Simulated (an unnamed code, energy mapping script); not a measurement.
# MnN in the zinc-blende structure: J from the energies of magnetic orders, part 3 of 3

Aim: the exchange couplings of MnN in the zinc-blende structure from the energies of a few collinear orders, and the ordering temperature that they give.

PBE with U = 4 eV on Mn d, ortho-atomic projectors; plane waves, U on orthogonalised atomic orbitals unless named otherwise, collinear spin, no spin–orbit coupling.

So far. Step 9 (Uncompensated ++− start in cell C (6 atoms)): The run ends ferrimagnetic, 181.12 meV a magnetic atom above the parallel order of its cell (energies taken at zero occupation width, not the printed F). Step 10 (Run 7 (parallel; cell D, 6 atoms)): The run ends ferromagnetic. For each magnetic atom its energy differs from the parallel run of the first cell by 0.02 meV, an error that one common reference would have brought in.

**11. Run 8 (uncompensated ++−; cell D, 6 atoms)**

This order reverses 6.67 of the 12 neighbours at 3.32 Å, 2.67 of the 6 neighbours at 4.70 Å and 8 of the 24 neighbours at 5.75 Å, counted for an average magnetic atom.

input.yaml reads:

```yaml
crystal:
  lattice:
    - [0.0, -2.349605873, -2.349605873]
    - [-4.699211746, 0.0, 0.0]
    - [2.349605873, 4.699211746, -2.349605873]
  atoms:
    - { symbol: Mn, position: [0.666666667, 0.666666667, 0.333333333], spin: 4.5 }
    - { symbol: Mn, position: [0.333333333, 0.333333333, 0.666666667], spin: 4.5 }
    - { symbol: Mn, position: [0.0, 0.0, 0.0], spin: -4.5 }
    - { symbol: "N", position: [0.166666667, 0.416666667, 0.333333333] }
    - { symbol: "N", position: [0.833333333, 0.083333333, 0.666666667] }
    - { symbol: "N", position: [0.5, 0.75, 0.0] }
magnetization:
  spin_polarized: true
kpoints:
  mp_grid: { grid: [11, 11, 11] }
hamiltonian:
  xc: pbe
  hubbard:
    sites:
      - { species: Mn, l: d, u_eff: 4.0 }
      - { site: 0, l: d, u_eff: 4.0, starting_ns: [{ spin: up, occupation_matrix: mn1_major }, { spin: down, occupation_matrix: mn1_minor }] }
      - { site: 1, l: d, u_eff: 4.0, starting_ns: [{ spin: up, occupation_matrix: mn1_major }, { spin: down, occupation_matrix: mn1_minor }] }
      - { site: 2, l: d, u_eff: 4.0, starting_ns: [{ spin: up, occupation_matrix: mn1_minor }, { spin: down, occupation_matrix: mn1_major }] }
    projectors: ortho-atomic
    occupation_matrices:
      mn1_major:
        matrix:
          - [0.983, 0.0, 0.0, 0.0, 0.0]
          - [0.0, 0.927, 0.0, 0.0, 0.0]
          - [0.0, 0.0, 0.927, 0.0, 0.0]
          - [0.0, 0.0, 0.0, 0.983, 0.0]
          - [0.0, 0.0, 0.0, 0.0, 0.927]
      mn1_minor:
        matrix:
          - [0.052, 0.0, 0.0, 0.0, 0.0]
          - [0.0, 0.131, 0.0, 0.0, 0.0]
          - [0.0, 0.0, 0.131, 0.0, 0.0]
          - [0.0, 0.0, 0.0, 0.052, 0.0]
          - [0.0, 0.0, 0.0, 0.0, 0.131]
scf:
  occupations: { method: fermi_dirac, width: 0.05 }
output:
  eigenvalues: true
```

The run is started by

```sh
$ dft run input.yaml --threads 4 --pin off --max-ram 8192MiB --backend cpu --events-out ev --progress --plain --runs-dir out
```

Numbers of over 12 decimals in the logs are rounded to 6 here.

The program printed:

```text
[...]
Crystal: 6 atoms, lattice volume = 77.828 Å³
Basis set: ecut = 420 eV, 1543 PW (Γ)
Bands: 45, of which v1, the nominal top of the filled ones, is band 30 counted from 1 (29 counted from 0)
Symmetry: 4 space group operations
[...]
k-points: 216 of 1331 (time reversal used)
[...]
Starting moments: Σ|m| = 13.5 μB on 3 of 6 sites
[...]
k-point 1 ↑: bands = [... 26 lower, 6.7908, 7.7048, 8.0693, 8.4509, 9.6276, 10.4057, 10.5350, 11.1831, ... 11 higher]
  k-point 2 ↑: bands = [... 26 lower, 6.9287, 7.9831, 8.0103, 8.4295, 9.6782, 10.3696, 10.4297, 11.1713, ... 11 higher]
  k-point 215 ↓: bands = [... 26 lower, 8.2941, 8.7959, 9.0597, 12.3602, 12.3630, 12.9288, 12.9340, 13.2525, ... 11 higher]
Occupation matrices written to <dir>
[key lines of the parts left out:]
SCF converged after 16 iterations
Magnetization: 2.8569 μB (31.4285 up, 28.5715 down)
Free energy (F): -12842.412886 eV
Fermi energy:    9.697766 eV
```

It took 70 s on 4 threads of Arm Neoverse V1, shared host; peak memory 1.4 GiB; 4.5 min of CPU time.

The run ends ferrimagnetic, 221.66 meV a magnetic atom above the parallel order of its cell (energies taken at zero occupation width, not the printed F).

**12. Run 9 (parallel; cell E, 6 atoms)**

A new cell needs its own zero of energy.

This run holds the same structure in another cell (b 4.699 → 3.323 Å, c 5.755 → 8.139 Å, α 114.1 → 90.0°, β 106.8 → 90.0°, γ 90.0 → 120.0°).

input.yaml reads:

```yaml
crystal:
  lattice:
    - [0.0, 2.349605873, 2.349605873]
    - [-2.349605873, 0.0, -2.349605873]
    - [-4.699211746, -4.699211746, 4.699211746]
  atoms:
    - { symbol: Mn, position: [0.0, 0.0, 0.0], spin: 4.5 }
    - { symbol: Mn, position: [0.333333333, 0.666666667, 0.666666667], spin: 4.5 }
    - { symbol: Mn, position: [0.666666667, 0.333333333, 0.333333333], spin: 4.5 }
    - { symbol: "N", position: [0.333333333, 0.666666667, 0.916666667] }
    - { symbol: "N", position: [0.666666667, 0.333333333, 0.583333333] }
    - { symbol: "N", position: [0.0, 0.0, 0.25] }
magnetization:
  spin_polarized: true
kpoints:
  mp_grid: { grid: [12, 12, 5] }
hamiltonian:
  xc: pbe
  hubbard:
    sites:
      - { species: Mn, l: d, u_eff: 4.0 }
      - { site: 0, l: d, u_eff: 4.0, starting_ns: [{ spin: up, occupation_matrix: mn1_major }, { spin: down, occupation_matrix: mn1_minor }] }
      - { site: 1, l: d, u_eff: 4.0, starting_ns: [{ spin: up, occupation_matrix: mn1_major }, { spin: down, occupation_matrix: mn1_minor }] }
      - { site: 2, l: d, u_eff: 4.0, starting_ns: [{ spin: up, occupation_matrix: mn1_major }, { spin: down, occupation_matrix: mn1_minor }] }
    projectors: ortho-atomic
    occupation_matrices:
      mn1_major:
        matrix:
          - [0.983, 0.0, 0.0, 0.0, 0.0]
          - [0.0, 0.927, 0.0, 0.0, 0.0]
          - [0.0, 0.0, 0.927, 0.0, 0.0]
          - [0.0, 0.0, 0.0, 0.983, 0.0]
          - [0.0, 0.0, 0.0, 0.0, 0.927]
      mn1_minor:
        matrix:
          - [0.052, 0.0, 0.0, 0.0, 0.0]
          - [0.0, 0.131, 0.0, 0.0, 0.0]
          - [0.0, 0.0, 0.131, 0.0, 0.0]
          - [0.0, 0.0, 0.0, 0.052, 0.0]
          - [0.0, 0.0, 0.0, 0.0, 0.131]
scf:
  occupations: { method: fermi_dirac, width: 0.05 }
output:
  eigenvalues: true
```

The program printed:

```text
[...]
Crystal: 6 atoms, lattice volume = 77.828 Å³
Basis set: ecut = 420 eV, 1539 PW (Γ)
Bands: 45, of which v1, the nominal top of the filled ones, is band 30 counted from 1 (29 counted from 0)
Symmetry: 18 space group operations
[...]
k-points: 81 of 720 (time reversal used)
[...]
Starting moments: Σ|m| = 13.5 μB on 3 of 6 sites
[...]
k-point 1 ↑: bands = [... 26 lower, 5.5933, 5.5933, 5.7848, 5.7848, 7.5735, 9.3154, 11.0490, 11.0490, ... 11 higher]
  k-point 2 ↑: bands = [... 26 lower, 5.5478, 5.5478, 5.8542, 5.8542, 7.0065, 10.1842, 10.9285, 10.9285, ... 11 higher]
  k-point 80 ↓: bands = [... 26 lower, 11.9806, 13.0871, 13.0871, 13.0871, 13.6912, 13.6912, 13.6912, 14.2379, ... 11 higher]
Occupation matrices written to <dir>
[key lines of the parts left out:]
SCF converged after 13 iterations
Magnetization: 12.0000 μB (36.0000 up, 24.0000 down)
Free energy (F): -12843.079087 eV
Fermi energy:    10.222156 eV
```

It took 19 s on 4 threads; peak memory 0.67 GiB; 74 s of CPU time.

The run ends ferromagnetic. For each magnetic atom its energy differs from the parallel run of the first cell by -0.08 meV, an error that one common reference would have brought in.

**13. Uncompensated ++− start in cell E (6 atoms)**

This order reverses 4 of the 12 neighbours at 3.32 Å, 4 of the 6 neighbours at 4.70 Å and 12 of the 24 neighbours at 5.75 Å, counted for an average magnetic atom.

input.yaml: that of step 12 with these lines changed.

```diff
@@ -8,3 +8,3 @@
     - { symbol: Mn, position: [0.333333333, 0.666666667, 0.666666667], spin: 4.5 }
-    - { symbol: Mn, position: [0.666666667, 0.333333333, 0.333333333], spin: 4.5 }
+    - { symbol: Mn, position: [0.666666667, 0.333333333, 0.333333333], spin: -4.5 }
     - { symbol: "N", position: [0.333333333, 0.666666667, 0.916666667] }
@@ -23,3 +23,3 @@
       - { site: 1, l: d, u_eff: 4.0, starting_ns: [{ spin: up, occupation_matrix: mn1_major }, { spin: down, occupation_matrix: mn1_minor }] }
-      - { site: 2, l: d, u_eff: 4.0, starting_ns: [{ spin: up, occupation_matrix: mn1_major }, { spin: down, occupation_matrix: mn1_minor }] }
+      - { site: 2, l: d, u_eff: 4.0, starting_ns: [{ spin: up, occupation_matrix: mn1_minor }, { spin: down, occupation_matrix: mn1_major }] }
     projectors: ortho-atomic
```

The program printed:

```text
[...]
Crystal: 6 atoms, lattice volume = 77.828 Å³
Basis set: ecut = 420 eV, 1539 PW (Γ)
Bands: 45, of which v1, the nominal top of the filled ones, is band 30 counted from 1 (29 counted from 0)
Symmetry: 6 space group operations
[...]
k-points: 81 of 720 (time reversal used)
[...]
Starting moments: Σ|m| = 13.5 μB on 3 of 6 sites
[...]
k-point 1 ↑: bands = [... 26 lower, 7.5812, 7.5812, 8.5447, 10.7480, 11.0423, 11.0423, 11.6221, 11.6221, ... 11 higher]
  k-point 2 ↑: bands = [... 26 lower, 7.5906, 7.5906, 8.5917, 10.6831, 11.0378, 11.0378, 11.6166, 11.6166, ... 11 higher]
  k-point 80 ↓: bands = [... 26 lower, 8.6223, 8.7394, 8.8881, 11.7748, 12.1366, 12.7694, 13.1156, 13.3889, ... 11 higher]
Occupation matrices written to <dir>
[key lines of the parts left out:]
SCF converged after 16 iterations
Magnetization: 3.6816 μB (31.8408 up, 28.1592 down)
Free energy (F): -12842.762210 eV
Fermi energy:    9.924820 eV
```

Run time: 22 s. Hardware: 4 threads; peak memory 0.69 GiB; 83 s of CPU time.

The run ends ferrimagnetic, 106.97 meV a magnetic atom above the parallel order of its cell (energies taken at zero occupation width, not the printed F).

**14. The fit**

Each energy difference is a sum of couplings weighted by the pairs that the order reverses. A few near shells are fitted to the differences by least squares. Energies are those extrapolated to zero occupation width, not the free energies F.

The orders side by side; each is measured from the parallel order in the same cell and on the same mesh:

| order | atoms | energy (meV a magnetic atom) | moments (μB) | moments kept as typed | opposed neighbours at 3.32, 4.70, 5.75 Å |
| --- | --- | --- | --- | --- | --- |
| parallel in cell A | 4 | 0.00 | 3.69 | yes | 0, 0, 0 |
| compensated +− in cell A | 4 | 306.91 | 3.55 | yes | 8, 0, 16 |
| parallel in cell B | 4 | 0.00 | 3.69 | yes | 0, 0, 0 |
| compensated +− in cell B | 4 | 194.75 | 3.57 | yes | 6, 6, 12 |
| parallel in cell C | 6 | 0.00 | 3.69 | yes | 0, 0, 0 |
| uncompensated ++− in cell C | 6 | 181.12 | 3.58 to 3.59 | yes | 5.33, 1.33, 16 |
| parallel in cell D | 6 | 0.00 | 3.69 | yes | 0, 0, 0 |
| uncompensated ++− in cell D | 6 | 221.66 | 3.51 to 3.69 | yes | 6.67, 2.67, 8 |
| parallel in cell E | 6 | 0.00 | 3.69 | yes | 0, 0, 0 |
| uncompensated ++− in cell E | 6 | 106.97 | 3.59 to 3.62 | yes | 4, 4, 12 |

Fitted to E = −Σ J e·e over ordered pairs of unit vectors (J > 0 favours parallel moments):

| pair | distance (Å) | neighbours | J (meV) |
| --- | --- | --- | --- |
| Mn–Mn | 3.32 | 12 | 19.9 |
| Mn–Mn | 4.70 | 6 | -3.32 |
| Mn–Mn | 5.75 | 24 | -0.303 |
| Mn–Mn | 6.65 | 12 | -1.60 |

These orders cannot tell some unfitted shells from fitted ones: the value at 3.32 Å holds J(3.32) + 4 J(8.79); other unfitted shells add to the values wholly or in part.

Adding the shell at 7.43 Å gives 21, -3.0, -0.20, -1.7 and -0.46 meV and a mean-field temperature of 1484 K, an exact solve that tests nothing.

In mean field these couplings order at 1490 K, at q = 0 (the pattern repeats with the chemical cell).

**15. Ordering temperature by Monte Carlo**

Mean field ignores fluctuations and overstates the ordering temperature, so the model is also sampled. The heat capacity peaks where order sets in.

Classical unit spins with these couplings on 8×8×8 copies of a cell that holds the lowest order (512 spins), heat-bath sweeps, cooled from random directions, 831 sweeps to settle and 2493 measured at each temperature, averaged over 4 runs.

| T (K) | order along the lowest pattern | net moment | heat capacity (k_B a spin) |
| --- | --- | --- | --- |
| 179 | 0.94 | 0.94 | 1.08 |
| 306 | 0.90 | 0.90 | 1.08 |
| 496 | 0.82 | 0.82 | 1.15 |
| 623 | 0.76 | 0.76 | 1.24 |
| 750 | 0.69 | 0.69 | 1.45 |
| 941 | 0.54 | 0.54 | 1.98 |
| 1004 | 0.46 | 0.46 | 2.17 |
| 1068 | 0.35 | 0.35 | 2.00 |
| 1195 | 0.18 | 0.18 | 0.99 |
| 1322 | 0.13 | 0.13 | 0.62 |
| 1512 | 0.10 | 0.10 | 0.41 |
| 1639 | 0.09 | 0.09 | 0.32 |

The smoothed heat capacity peaks at 1001 K.

**16. Results**

```
lowest order tried                                              : parallel
largest fitted value (a combination of shells), Mn–Mn at 3.32 Å : 19.9 meV
ordering temperature, mean field                                : 1490 K
heat-capacity peak, Monte Carlo                                 : 1001 K
```

**Reading.** Of the orders tried, MnN in the zinc-blende structure prefers parallel moments under PBE+U (4 eV), and the heat capacity of the fitted model peaks near 1001 K (Monte Carlo, classical spins). The largest fitted value is 20 meV, at 3.32 Å. It is a combination of shells that these orders cannot split, so neither its size nor its sign can be laid on that pair alone. The orders also reverse pairs at 7.43 Å, which are not fitted, so the fitted values hold their part too. With 5 differences for 4 couplings the fit misses by 5.7 meV at most, a small part of the spread. In the fitted orders moments change by up to 5 % against the parallel run of the same cell, so the mapping is rough. Every order is gapless on its mesh at this level. In a metal exchange reaches farther, and a short model of fixed moments is less apt; where the compound is in fact an insulator, these couplings come from a wrongly metallic state. Monte Carlo puts the peak at 0.67 of the mean-field temperature, since mean field leaves out fluctuations. In tests on simple cubic and body-centred models such peaks lay 5 to 6 % under the bulk value. The parallel order holds 4 μB a magnetic atom, spin 2; the common factor (S+1)/S would raise the classical 1001 K to 1501 K, a correction that often overshoots. The cell was built from a prototype and relaxed; a distortion that needs a larger cell, or another structure that the compound may prefer, is not captured.

[Logs and program files are shortened in this print: banners, set-up blocks, solver, clock and traceback lines can be left out without a mark of their own.]

[Logs are printed without paths, hosts, clocks, repeated set-up lines and the standing remarks that a program may print on its own settings, such as how far it seeks lower states.]

[Hosts, paths, dates, database ids (printed as entryN), source tags and the programs' standing remarks are cut or masked in the printed files.]

[Where a cell is said to come from a database of computed structures, the database is the Materials Project.]
